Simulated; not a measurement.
## Stack of 1T-SnSSe under alpha-Al2Se3 ferroelectric layer, upper layer turned by 180° in a perpendicular field

What dipole does a perpendicular field induce in the stack of 1T-SnSSe under alpha-Al2Se3 ferroelectric layer, upper layer turned by 180°? A positive field points along +c.

Calculated with an electronic-structure code; plane-wave DFT, PBE-D3(BJ), built-in PAW.

Report form: the programs' logs are mostly left out.

## 1. The starting structure

The cell holds 8 atoms: 4 Se, 1 Sn, 1 S and 2 Al. Its edges and angles: a = 3.788 Å, b = 3.788 Å, c = 54.410 Å, α = 90.0°, β = 90.0°, γ = 120.0°. Regions: layer 1: 1T-SnSSe, 3 atoms (1 Se, 1 Sn and 1 S); layer 2: alpha-Al2Se3 ferroelectric layer, 5 atoms (3 Se and 2 Al). Vacuum lies along c.

As a file:

```cif
data_structure
_symmetry_space_group_name_H-M 'P 1'
_symmetry_Int_Tables_number 1
_cell_length_a 3.7875
_cell_length_b 3.7875
_cell_length_c 54.4100
_cell_angle_alpha 90.000
_cell_angle_beta 90.000
_cell_angle_gamma 120.000
_cell_volume 675.95
loop_
_atom_site_label
_atom_site_type_symbol
_atom_site_fract_x
_atom_site_fract_y
_atom_site_fract_z
_atom_site_occupancy
Se1 Se 0.66667 0.33333 0.39239 1
Sn2 Sn 0.00000 0.00000 0.41359 1
S3 S 0.33333 0.66667 0.43003 1
Se4 Se 0.33333 0.66667 0.48608 1
Al5 Al 0.00000 0.00000 0.50943 1
Se6 Se 0.00000 0.00000 0.55372 1
Al7 Al 0.66667 0.33333 0.58464 1
Se8 Se 0.33333 0.66667 0.60761 1
```

## 2. Relaxation

The starting cell is a guess, so the in-plane lattice and the atoms are relaxed first, with the slab cut off from its images along the normal.

input.yaml

```yaml
crystal:
  lattice:
    - [3.7875, 0.0, 0.0]
    - [-1.89375, 3.2800712168, 0.0]
    - [0.0, 0.0, 54.4099894822]
  atoms:
    - { symbol: Se, position: [0.6666666667, 0.3333333333, 0.3923911804] }
    - { symbol: Sn, position: [0.0, 0.0, 0.4135902992] }
    - { symbol: S, position: [0.3333333333, 0.6666666667, 0.4300289569] }
    - { symbol: Se, position: [0.3333333333, 0.6666666667, 0.4860848398] }
    - { symbol: Al, position: [0.0, 0.0, 0.5094259007] }
    - { symbol: Se, position: [0.0, 0.0, 0.5537192377] }
    - { symbol: Al, position: [0.6666666667, 0.3333333333, 0.584635097] }
    - { symbol: Se, position: [0.3333333333, 0.6666666667, 0.6076088196] }
  periodic: [true, true, false]
kpoints:
  mp_grid: { grid: [12, 12, 1] }
hamiltonian:
  xc: pbe
  dispersion: d3bj
scf:
  occupations: { method: fermi_dirac, width: 0.05 }
  convergence: { dr2_threshold: 1.0e-09 }
relax:
  f_tol: 0.004
  max_steps: 90
  cell: {}
output:
  write_potential: true
  write_density: true
  volumetric_format: npy
```

Command:

```
dft run input.yaml --threads 4 --pin off --max-ram 6144MiB --backend cpu --events-out ev --progress --plain --runs-dir out
```

Wall time 8.7 min (4 threads of Intel Xeon at 2.50GHz (Skylake/Cascade Lake), shared host); peak memory 1.5 GiB; 32 min of CPU time.

The steps of the relaxation:

| step | energy less that of the first step (eV) | largest force component (eV/Å) | volume (Å³) |
| --- | --- | --- | --- |
| 1 | 0.0000 | 5.0135 | 675.95 |
| 2 | -1.4871 | 2.7202 | 682.85 |
| 3 | -2.3791 | 1.4286 | 680.40 |
| 4 | -2.7872 | 0.5513 | 672.74 |
| 5 | -2.9386 | 0.1669 | 666.30 |
| 6 | -2.9942 | 0.1400 | 658.62 |
| 7 | -3.0005 | 0.4687 | 657.24 |
| 8 | -3.0081 | 0.1889 | 657.34 |
| 9 | -3.0095 | 0.0253 | 658.48 |
| 10 | -3.0095 | 0.0052 | 658.74 |
| 11 | -3.0096 | 0.0035 | 658.52 |
| 12* | -3.0088 | 0.0034 | 658.52 |

Relaxation steps marked * repeat the geometry before them on a plane-wave basis chosen anew for their cell, so energy and pressure can jump there.

The run keeps the 6 symmetry operations that it works with, so distortions that break them were not tested.

| cell as run | before | after | change |
| --- | --- | --- | --- |
| a (Å) | 3.788 | 3.738 | -1.3 % |
| b (Å) | 3.788 | 3.738 | -1.3 % |

The atoms that moved most (Å, along periodic axes as changes of fractional coordinates times the final cell, across vacuum about the mean position):

| atom | dx | dy | dz | length |
| --- | --- | --- | --- | --- |
| Se1 | 0.000 | 0.000 | -1.121 | 1.121 |
| Sn2 | 0.000 | 0.000 | -0.654 | 0.654 |
| Se4 | 0.000 | 0.000 | 0.583 | 0.583 |
| Al5 | 0.000 | 0.000 | 0.447 | 0.447 |
| Se6 | 0.000 | 0.000 | 0.357 | 0.357 |
| Al7 | 0.000 | 0.000 | 0.236 | 0.236 |
| Se8 | 0.000 | 0.000 | 0.231 | 0.231 |
| S3 | 0.000 | 0.000 | -0.078 | 0.078 |

Numbers from this step:

| Property | Result |
| --- | --- |
| energy at zero smearing | -29884.9239 eV |

The lattice constant a goes from 3.788 to 3.738 Å.

## 3. Single point, field 0, start network

A sawtooth potential applies the field, turning back in the middle of the vacuum. With the dipole correction the typed value is the field outside the slab. The induced dipole is small, so the SCF threshold is tight.

The cell differs from the one that the last finished run ended in (c 54.410 → 31.062 Å).

input.yaml

```yaml
crystal:
  lattice:
    - [3.7383366207, 0.0, 0.0]
    - [-1.8691683103, 3.2374944814, 0.0]
    - [0.0, 0.0, 31.0620493209]
  atoms:
    - { symbol: Se, position: [0.6666666667, 0.3333333333, 0.2897426344] }
    - { symbol: Sn, position: [0.0, 0.0, 0.3419350991] }
    - { symbol: S, position: [0.3333333333, 0.6666666667, 0.3892644339] }
    - { symbol: Se, position: [0.3333333333, 0.6666666667, 0.5087190522] }
    - { symbol: Al, position: [0.0, 0.0, 0.5452391574] }
    - { symbol: Se, position: [0.0, 0.0, 0.6199266629] }
    - { symbol: Al, position: [0.6666666667, 0.3333333333, 0.6701979354] }
    - { symbol: Se, position: [0.3333333333, 0.6666666667, 0.7102573656] }
kpoints:
  mp_grid: { grid: [12, 12, 1] }
  band_path:
    path: [[0, 0, 0], [0.5, 0, 0], [0.33333333, 0.33333333, 0], [0, 0, 0]]
    npoints: 16
hamiltonian:
  xc: pbe
  dispersion: d3bj
scf:
  occupations: { method: fermi_dirac, width: 0.02585 }
  convergence: { dr2_threshold: 1.0e-10 }
efield:
  axis: 3
  dipole_correction: true
  ramp_position: 0.97
  ramp_width: 0.06
  amplitude: 0
output:
  dos: { projected: true, e_range: [-6, 5] }
  write_potential: true
  write_density: true
  volumetric_format: npy
  elf: true
```

Wall time 46 s (4 threads); peak memory 1.2 GiB.

Numbers from this step:

```yaml
energy_at_zero_smearing: -29884.9250 eV
work_function_upper_face: 6.377 eV
work_function_lower_face: 5.056 eV
dipole_along_the_normal: -0.08838 e·Å
step_between_the_vacuum_levels: 1.321 eV
```

Running mean over a fixed 2.7 Å (it still follows the layers) of the planar mean; the ramp of the sawtooth is left out. The electron's electrostatic potential energy less the Fermi level by z:

| z (Å) | electron's electrostatic potential energy less the Fermi level (eV) |
| --- | --- |
| 4 | 5.06 |
| 5 | 5.05 |
| 6 | 5.02 |
| 7 | 4.25 |
| 8 | 1.41 |
| 9 | -1.94 |
| 10 | -3.64 |
| 11 | -4.39 |
| 12 | -2.62 |
| 13 | 0.602 |
| 14 | 2.79 |
| 15 | -0.123 |
| 16 | -3.53 |
| 17 | -3.19 |
| 18 | -1.46 |
| 19 | -1.13 |
| 20 | -2.69 |
| 21 | -3.18 |
| 22 | -1.36 |
| 23 | 2.27 |
| 24 | 5.41 |
| 25 | 6.33 |
| 26 | 6.37 |
| 27 | 6.38 |

The density of states has structure finer than the step of the table below, so its rows give means over 0.2 eV, whole bins alone (the curve runs from -6 to 1.99 eV). Peaks (eV: height): -4.26: 10.5, -3.71: 9.98, -2.88: 9.16, -2.06: 9.29, -1.75: 19.3, -0.95: 12.0, -0.60: 14.2.

Table of density of states by energy, zero at the Fermi level; means over each step:

energy (eV), density of states (states/eV a cell) and a bar:
```
     -5.8        2.6 ##########
     -5.6        1.7 ######
     -5.4        3.2 ############
     -5.2        2.8 ##########
     -5.0        3.3 ############
     -4.8        1.9 #######
     -4.6        2.4 #########
     -4.4        4.2 ###############
     -4.2        6.7 ########################
     -4.0        4.3 ################
     -3.8        5.4 ####################
     -3.6        6.3 #######################
     -3.4        6.6 ########################
     -3.2        5.2 ###################
     -3.0        4.4 ################
     -2.8        5.2 ###################
     -2.6        5.0 ##################
     -2.4        5.6 ####################
     -2.2        5.5 ####################
     -2.0        6.7 ########################
     -1.8        8.2 ##############################
     -1.6        5.8 #####################
     -1.4        5.8 #####################
     -1.2        4.1 ###############
     -1.0        6.0 ######################
     -0.8        2.4 #########
     -0.6        6.6 ########################
     -0.4        2.6 #########
     -0.2        1.4 #####
      0.0        0.7 ##
      0.2        0.7 ##
      0.4        0.8 ###
      0.6        1.0 ###
      0.8        1.4 #####
      1.0        2.2 ########
      1.2        1.6 ######
      1.4        1.8 ######
      1.6        0.0 
      1.8        0.7 ##
```

Projected DOS per atom over height of the atomic layer and energy from the Fermi level. Layers: Se Sn S Se Al Se Al Se from below.

Ten even steps from '_' (0.00 states/eV) to '@' (2.34 states/eV), each cell a mean:
```
________..______
......__________
::--::__________
......__________
......__________
______________..
__________==__**
__________**__@@
==__..____==..%%
%%__++____--__--
@@__%%..__--..--
++__++--__==..--
::__--**__--..::
::..--**......::
--::++**......::
--::==**::--..::
::..--==..::....
....::--..++::..
........________
::::::____......
......____::::::
______::::::____
```
Columns: height of the atomic layer (Å) from 9 to 22.1 (not evenly spaced); rows upwards: energy from the Fermi level (eV) from -5.96 to 1.96.

The electronic bands at the labelled points (eV, zero at the Fermi level):

| point | band 42 | band 43 | band 44 | band 45 | band 46 | band 47 | band 48 | band 49 |
| --- | --- | --- | --- | --- | --- | --- | --- | --- |
| Γ | -0.52 | -0.52 | -0.08 | -0.08 | 0.82 | 1.99 | 2.41 | 3.14 |
| halfway | -1.46 | -1.12 | -0.92 | -0.18 | 1.05 | 2.45 | 3.13 | 3.37 |
| M | -1.75 | -1.38 | -0.93 | -0.50 | -0.02 | 1.65 | 2.16 | 2.67 |
| halfway | -1.93 | -1.73 | -1.48 | -0.57 | 0.74 | 2.20 | 2.95 | 3.71 |
| K | -2.04 | -1.92 | -1.85 | -0.48 | 1.02 | 2.12 | 3.22 | 4.34 |
| halfway | -1.54 | -1.28 | -0.95 | -0.69 | 1.37 | 3.12 | 3.48 | 3.93 |
| Γ | -0.52 | -0.52 | -0.08 | -0.08 | 0.82 | 1.99 | 2.41 | 3.14 |

Electrostatic potential energy in the ca plane at fractional y = 1.000, with atoms of Sn and Al and Se within 0.2 Å of it. With pseudopotentials it is smooth inside the atoms' cores, unlike the true potential.

Ten even steps from '0' (-17 eV) to '9' (6 eV), each cell a mean:
```
99999999999999987408981378999999986203204203
99999999999999988610211588999999987410026510
99999999999999888763235788999999887654467865
99999999999999877777777778899999876677788988
99999999999998766788888767899999865678889999
99999999999999766777777777899999876677888999
99999999999999877775556778999999877666678887
99999999999999988740003688999999887531247741
99999999999999988504750478999999986301014401
99999999999999987309992278999999986115403204
```
Columns run along c (16.0 Å, from fractional 0.11 to 0.62 of the cell; values clipped at the 3rd and 97th percentile), rows up along a (3.7 Å). Atoms in or near the plane, at fractional coordinates: Sn at (0.34, 0.00), Al at (0.55, 0.00), Se at (0.62, 0.00).

Valence density in the ca plane at fractional y = 1.000, with atoms of Sn and Al and Se within 0.2 Å of it. It is the smooth field of the valence electrons, not physical close to the nuclei.

Values in e/Å³, 6 rows by 16 columns, each cell a mean:
```
 0  1  6  0  0  0  0  0  0  0  4  6  0  0  0  0
 0  0  1  0  0  0  0  0  0  0  0  0  0  0  0  0
 0  0  0  0  0  0  0  0  0  0  0  0  0  0  0  0
 0  0  0  0  0  0  0  0  0  0  0  0  0  0  0  0
 0  0  1  0  0  0  0  0  0  0  1  1  0  0  0  0
 0  2  9  0  0  0  0  0  0  0  8 10  0  0  0  0
```
Columns run along c (16.0 Å, from fractional 0.27 to 0.78 of the cell), rows up along a (3.7 Å). Atoms in or near the plane, at fractional coordinates: Sn at (0.34, 0.00), Al at (0.55, 0.00), Se at (0.62, 0.00).

ELF in the ca plane at fractional y = 1.000, with atoms of Sn and Al and Se within 0.2 Å of it. It is the smooth field of the valence electrons, not physical close to the nuclei.

Ten even steps from '0' (0.00) to '9' (0.75), each cell a mean:
```
00000000000000000001233100232100000001231003
00000000000000000112343322333210000012477424
00000000000000012456764333456653100246799864
00000000000000125799986323589986200478999852
00000000000000136999986312589997301589998752
00000000000000136899986323589997201589999852
00000000000000014678875333478774100367899963
00000000000000001234553333344431000124689744
00000000000000000001233201332100000001354103
00000000000000000000233000232000000000220112
```
Columns run along c (16.0 Å, from fractional 0.06 to 0.57 of the cell), rows up along a (3.7 Å). Atoms in or near the plane, at fractional coordinates: Sn at (0.34, 0.00), Al at (0.55, 0.00).

The work function of the upper face is 6.38 eV.

## 4. Single point, field 0.1 V/Å

input.yaml, as its differences from that of step 3:

```diff
@@ -28,7 +28,6 @@
   dipole_correction: true
-  ramp_position: 0.97
-  ramp_width: 0.06
-  amplitude: 0
+  ramp_position: 0.9646
+  ramp_width: 0.0708
+  amplitude: 0.1
 output:
-  dos: { projected: true, e_range: [-6, 5] }
   write_potential: true
@@ -36,2 +35 @@
   volumetric_format: npy
-  elf: true
```

Elapsed: 49 s, on 4 threads; peak memory 1.1 GiB.

The dipole is 0.0120 e·Å, 0.100 e·Å from its value without field.

## 5. Atoms held, field -0.1 V/Å

input.yaml, as its differences from that of step 4:

```diff
@@ -30,3 +30,3 @@
   ramp_width: 0.0708
-  amplitude: 0.1
+  amplitude: -0.1
 output:
```

Elapsed: 48 s, on 4 threads; peak memory 1.1 GiB; 3 min of CPU time.

The dipole is -0.189 e·Å, -0.100 e·Å from its value without field, and the gap 0.035 eV.

## 6. Response, atoms held

This step: plane-wave DFT, PBE-D3(BJ), built-in PAW; response to a field along the normal, atoms held.

The dipoles give the slope, and the difference of two potentials shows where the field is screened.

This step gave:

```yaml
equivalent_conductor_thickness_p_eps_0ae: 15.01 Å
distance_between_the_outer_atoms: 13.06 Å
```

Table of dipole of the cell by applied field:

| applied field (V/Å) | dipole of the cell (e·Å) |
| --- | --- |
| -0.1000 | -0.189 |
| 0.0000 | -0.0884 |
| 0.1000 | 0.0120 |

Local field over the applied field, running mean. From the potentials at -0.1 and 0.1 V/Å; running mean over 2.8 Å. Table of local field over applied field by z:

| z (Å) | local field over applied field |
| --- | --- |
| 5 | 0.995 |
| 6 | 0.960 |
| 7 | 0.788 |
| 8 | 0.471 |
| 9 | 0.170 |
| 10 | 0.0419 |
| 11 | 0.0249 |
| 12 | 0.0241 |
| 13 | 0.0297 |
| 14 | 0.0390 |
| 15 | 0.0294 |
| 16 | 0.0120 |
| 17 | 0.00199 |
| 18 | -0.00471 |
| 19 | 0.00646 |
| 20 | 0.00942 |
| 21 | 0.0318 |
| 22 | 0.160 |
| 23 | 0.469 |
| 24 | 0.780 |
| 25 | 0.956 |
| 26 | 0.995 |

Electrons, planar mean, per unit field. The induced electron density by z:

| z (Å) | induced electron density (e/Å³ per V/Å) |
| --- | --- |
| 5 | 1.6e-5 |
| 6 | 1.6e-4 |
| 7 | 0.00112 |
| 8 | 0.00347 |
| 9 | 0.00105 |
| 10 | -5.5e-4 |
| 11 | 4.1e-4 |
| 12 | 6.9e-5 |
| 13 | -3.8e-4 |
| 14 | 2.6e-5 |
| 15 | 2.7e-4 |
| 16 | 3.3e-5 |
| 17 | -9.0e-5 |
| 18 | 2.2e-4 |
| 19 | -1.9e-4 |
| 20 | -4.0e-4 |
| 21 | 9.6e-4 |
| 22 | -0.00166 |
| 23 | -0.00311 |
| 24 | -0.00123 |
| 25 | -1.7e-4 |
| 26 | -1.8e-5 |

The smaller of the gaps on the path and on the k-mesh, counted as 0 under 0.03 eV. Table of gap by applied field:

| applied field (V/Å) | gap (eV) |
| --- | --- |
| -0.1000 | 0.035 |
| 0.0000 | 0 |
| 0.1000 | 0 |

By hand: between -0.1 and 0.1 V/Å the dipole changes by 0.2008 e·Å, a slope of 1.004 e·Å²/V. A perfect conductor of thickness t has p = ε₀AEt, so t = 180.95 × 1.004 / 12.103 = 15.01 Å (e/ε₀ = 180.95 V·Å, A in Å²).

The induced dipole is that of a conductor 15.01 Å thick.

## 7. Results

| Quantity | Value |
| --- | --- |
| gap without field | none |
| work function, upper face | 6.38 eV |
| step between the vacuum levels | 1.32 eV |
| equivalent conductor thickness, atoms held | 15.0 Å |

**Reading.** The induced dipole equals that of a perfect conductor 15.01 Å thick, while the outer atoms lie 13.06 Å apart. The two faces differ: the vacuum level above lies 1.32 eV higher than the one below. A gap of 0.03 eV has opened at -0.1 V/Å. Spin-orbit coupling is left out, which matters for the bands of elements this heavy.

[Logs are printed without paths, hosts, clocks, repeated set-up lines and the standing remarks that a program may print on its own settings, such as how far it seeks lower states.]

[Hosts, paths, dates, database ids (printed as entryN), source tags and the programs' standing remarks are cut or masked in the printed files.]

[Maps of the electrostatic potential energy from the program leave out the sawtooth potential of an applied field or a dipole correction, so their vacuum need not be flat; planar profiles and work functions include it.]

[The density of states shown here was stored with 400 of the rows of the run's finer table, so its peaks can read low, often by over a quarter, or be missed, and its means over a window can be off by a tenth or more.]
